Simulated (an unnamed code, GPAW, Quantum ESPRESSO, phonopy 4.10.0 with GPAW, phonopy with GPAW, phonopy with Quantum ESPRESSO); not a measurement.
# CaI2 (P-3m1): frozen phonons in the unit cell, part 2 of 2

Wanted: relaxed cell and Γ modes of CaI2 (P-3m1), from more than one program.

Quantum ESPRESSO 7.5; DFT LDA, plane waves, GBRV ultrasoft pseudopotentials (first level; the others are named where they enter).

So far. Step 2 (A first look): A gap of 3.8 eV opens on this mesh, so the crystal is taken as an insulator. Step 5 (From forces to phonons, Quantum ESPRESSO LDA (own cell)): The lowest optical mode at Γ lies at 72 cm⁻¹.

## 7. Forces on displaced atoms, GPAW LDA (own cell)

Level of this step: DFT LDA, scalar-relativistic, plane waves, GPAW PAW setups (GPAW).

In this tall cell the chosen directions point almost along c, so the in-plane shifts are only some thousandths of an Å and the in-plane and shear modes carry more noise.

forces.py reads:

```python
import os
import numpy as np
from ase.io import read, write
from gpaw import GPAW, PW, FermiDirac
from glob import glob
from ase.parallel import parprint, world

def calculator(label):
    return GPAW(mode=PW(500), xc='LDA', kpts={'size': (6, 6, 1), 'gamma': True}, occupations=FermiDirac(0.01),
                convergence={'forces': 1e-4, 'density': 1e-7}, maxiter=200, txt=label + '.txt')

forces = []
for name in sorted(glob('POSCAR-*')):
    atoms = read(name, format='vasp')
    atoms.calc = calculator(name.replace('POSCAR', 'disp'))
    forces.append(atoms.get_forces())
    parprint(name, 'energy', round(atoms.get_potential_energy(), 6), 'eV  largest force', round(float(abs(forces[-1]).max()), 5), 'eV/A', flush=True)
if world.rank == 0:
    np.save('forces.npy', np.array(forces))
```

POSCAR reads:

```
Ca I 
 1.0000000000000000
     4.3538114140375255    0.0000000000000000    0.0000000000000000
    -2.1769057070187627    3.7705112878431462    0.0000000000000000
     0.0000000000000000    0.0000000000000000   20.0000000000000000
 Ca  I  
   1   2
Direct
  0.0000000000000000  0.0000000000000000  0.5000000000000000
  0.3333333333333334  0.6666666666666667  0.5878253000000000
  0.6666666666666667  0.3333333333333334  0.4121747000000000
```

displace.py reads:

```python
import phonopy
from phonopy.interface.calculator import read_crystal_structure, write_supercells_with_displacements

cell, info = read_crystal_structure('POSCAR', interface_mode='vasp')
ph = phonopy.Phonopy(cell, supercell_matrix=[1, 1, 1], primitive_matrix='P')
ph.generate_displacements(distance=0.01)
write_supercells_with_displacements('vasp', ph.supercell, ph.supercells_with_displacements)
ph.save('phonopy_disp.yaml')
print(len(ph.supercells_with_displacements), 'displaced supercells of', len(ph.supercell), 'atoms')
```

The run is started by

```bash
$ python displace.py
$ mpirun -n 2 gpaw python forces.py
```

Log:

```text
POSCAR-001 energy -11.158881 eV  largest force 0.06725 eV/A
POSCAR-002 energy -11.159028 eV  largest force 0.03689 eV/A
POSCAR-003 energy -11.159043 eV  largest force 0.03551 eV/A
```

Worked out from the results:

- net force left over, by displaced cell: 5.00e-5, 1.00e-5, 1.00e-5 eV/Å

The largest force components lie between 0.036 and 0.067 eV/Å.

## 8. Force constants by phonopy, GPAW LDA (own cell)

phonons.py reads:

```python
import numpy as np
import phonopy

ph = phonopy.load('phonopy_disp.yaml', produce_fc=False, is_nac=False)
f = np.load('forces.npy')
ph.forces = f - f.mean(axis=1, keepdims=True)
ph.produce_force_constants()
ph.symmetrize_force_constants()
ph.run_qpoints([[0, 0, 0]])
print('THz', np.round(ph.qpoints.frequencies[0], 3))
ph.set_irreps([0, 0, 0], degeneracy_tolerance=0.05)
ph.show_irreps()
```

The run is started by

```bash
$ python phonons.py
```

Log:

```text
THz [-0.     0.     0.     2.141  2.141  2.763  5.01   5.01   6.973]

-------------------------------
  Irreducible representations
-------------------------------
q-point: [0. 0. 0.]
Point group: -3m
Point group at q-point: -3m

Original rotation matrices:

     1         2         3         4         5         6
 --------  --------  --------  --------  --------  --------
  1  0  0  -1  0  0   0 -1  0   0  1  0  -1  1  0   1 -1  0
  0  1  0   0 -1  0   1 -1  0  -1  1  0  -1  0  0   1  0  0
  0  0  1   0  0 -1   0  0  1   0  0 -1   0  0  1   0  0 -1

     7         8         9        10        11        12
 --------  --------  --------  --------  --------  --------
  0  1  0   0 -1  0   1 -1  0  -1  1  0  -1  0  0   1  0  0
  1  0  0  -1  0  0   0 -1  0   0  1  0  -1  1  0   1 -1  0
  0  0 -1   0  0  1   0  0 -1   0  0  1   0  0 -1   0  0  1

Transformation matrix:

 1.000 -0.000  0.000
 0.000  1.000  0.000
 0.000  0.000  1.000

Rotation matrices after transformation matrix:

     E         i        C3        S6        C3        S6
 --------  --------  --------  --------  --------  --------
  1  0  0  -1  0  0   0 -1  0   0  1  0  -1  1  0   1 -1  0
  0  1  0   0 -1  0   1 -1  0  -1  1  0  -1  0  0   1  0  0
  0  0  1   0  0 -1   0  0  1   0  0 -1   0  0  1   0  0 -1

    C2'       sgd       C2'       sgd       C2'       sgd
 --------  --------  --------  --------  --------  --------
  0  1  0   0 -1  0   1 -1  0  -1  1  0  -1  0  0   1  0  0
  1  0  0  -1  0  0   0 -1  0   0  1  0  -1  1  0   1 -1  0
  0  0 -1   0  0  1   0  0 -1   0  0  1   0  0 -1   0  0  1

Character table:

  1 (  -0.000): Not found. Try adjusting tolerance value in IRREPS.
    ( 3,   0.0) ( 3, 180.0) ( 0,   0.0) ( 0,   0.0) ( 0,   0.0) ( 0,   0.0)
    ( 1, 180.0) ( 1,   0.0) ( 1, 180.0) ( 1,   0.0) ( 1, 180.0) ( 1,   0.0)

  4 (   2.141): Eg
    ( 2,   0.0) ( 2,   0.0) ( 1, 180.0) ( 1, 180.0) ( 1, 180.0) ( 1, 180.0)
    ( 0,   0.0) ( 0,   0.0) ( 0,   0.0) ( 0,   0.0) ( 0,   0.0) ( 0,   0.0)

  6 (   2.763): A1g
    ( 1,   0.0) ( 1,   0.0) ( 1,   0.0) ( 1,   0.0) ( 1,   0.0) ( 1,   0.0)
    ( 1,   0.0) ( 1,   0.0) ( 1,   0.0) ( 1,   0.0) ( 1,   0.0) ( 1,   0.0)

  7 (   5.010): Eu
    ( 2,   0.0) ( 2, 180.0) ( 1, 180.0) ( 1,   0.0) ( 1, 180.0) ( 1,   0.0)
    ( 0,   0.0) ( 0,   0.0) ( 0,   0.0) ( 0,   0.0) ( 0,   0.0) ( 0,   0.0)

  9 (   6.973): A2u
    ( 1,   0.0) ( 1, 180.0) ( 1,   0.0) ( 1, 180.0) ( 1,   0.0) ( 1, 180.0)
    ( 1, 180.0) ( 1,   0.0) ( 1, 180.0) ( 1,   0.0) ( 1, 180.0) ( 1,   0.0)
```

Numbers from this step:

* highest optical zone-centre mode (no LO-TO term): 232.6 cm⁻¹
* lowest optical zone-centre mode: 71.41 cm⁻¹

No LO-TO term; unit eigenvectors of the mass-weighted matrix. Modes at Γ, with each element's share of the kinetic energy:

| mode | frequency (cm⁻¹) | Ca % | I % |
| --- | --- | --- | --- |
| 1 | 0.0 | 14 | 86 |
| 2 | 0.0 | 14 | 86 |
| 3 | 0.0 | 14 | 86 |
| 4 | 71.4 | 0 | 100 |
| 5 | 71.4 | 0 | 100 |
| 6 | 92.2 | 0 | 100 |
| 7 | 167.1 | 86 | 14 |
| 8 | 167.1 | 86 | 14 |
| 9 | 232.6 | 86 | 14 |

The highest optical mode goes from 233.0 cm⁻¹ in the first level to 232.6 cm⁻¹, in a cell 0.4 % larger.

## 9. The two compared: Quantum ESPRESSO LDA GBRV ultrasoft 40 (own cell) and GPAW LDA 500 (own cell)

Modes are matched by rank at each shared wavevector, so modes of unlike symmetry can be paired where their order differs.

Numbers from this step:

```
root-mean-square difference : 0.25 cm⁻¹
largest difference          : 0.43 cm⁻¹
```

Mode numbers are those of the first run; the acoustic modes at Γ are left out. Frequencies side by side, by row:

| q (reciprocal lattice) | mode | Quantum ESPRESSO LDA GBRV ultrasoft 40 (own cell) (cm⁻¹) | GPAW LDA 500 (own cell) (cm⁻¹) |
| --- | --- | --- | --- |
| 0 0 0 | 4 | 71.57 | 71.41 |
| 0 0 0 | 5 | 71.57 | 71.41 |
| 0 0 0 | 6 | 91.97 | 92.17 |
| 0 0 0 | 7 | 167.3 | 167.1 |
| 0 0 0 | 8 | 167.3 | 167.1 |
| 0 0 0 | 9 | 233 | 232.6 |

The largest difference on the solved modes is 0.43 cm⁻¹, 0.18 % of the first level's highest frequency.

## 10. All levels side by side

Results are set side by side.

Optical modes at the zone centre, no LO-TO term. Levels:

| level | volume (Å³/atom) | highest (cm⁻¹) | median (cm⁻¹) | lowest optical (cm⁻¹) | imaginary modes |
| --- | --- | --- | --- | --- | --- |
| Quantum ESPRESSO LDA GBRV ultrasoft 40 (own cell) | 109 | 233 | 129.7 | 71.6 | 0 |
| GPAW LDA 500 (own cell) | 109.4 | 232.6 | 129.6 | 71.4 | 0 |

The highest mode spans 232.6 to 233.0 cm⁻¹ over the rows.

## 11. What came out

```
space group after relaxation                                                       : P-3m1
highest and lowest optical mode, Quantum ESPRESSO LDA GBRV ultrasoft 40 (own cell) : 233 and 72 cm⁻¹
highest and lowest optical mode, GPAW LDA 500 (own cell)                           : 233 and 71 cm⁻¹
highest optical zone-centre mode (no LO-TO term) (first level)                     : 233.0 cm⁻¹
```

What this shows: With Quantum ESPRESSO LDA the optical modes of CaI2 at the zone centre run from 72 to 233 cm⁻¹, so it is stable at Γ. Each in its own relaxed cell, GPAW LDA 500 misses Quantum ESPRESSO LDA GBRV ultrasoft 40 by 0.11 % of its highest frequency (root mean square). Where modes are paired by rank, a crossing of modes can hide larger changes than these shares show. No row of the table has an imaginary mode at the zone centre; other wavevectors were not solved. These are harmonic frequencies at zero temperature: anharmonic shifts and linewidths and thermal expansion are left out. Spin-orbit coupling is left out, which can matter for the heavy elements here. The sheet is repeated along c with vacuum between and no cut of the Coulomb interaction. The unnamed code's run uses PAW files made for PBE under another functional. The sheet was typed on a prototype.

[Host names and launcher messages were left out of these logs when they were recorded.]

[Logs are printed without paths, hosts, clocks, repeated set-up lines and the standing remarks that a program may print on its own settings, such as how far it seeks lower states.]

[Hosts, paths, dates, database ids (printed as entryN), source tags and the programs' standing remarks are cut or masked in the printed files.]
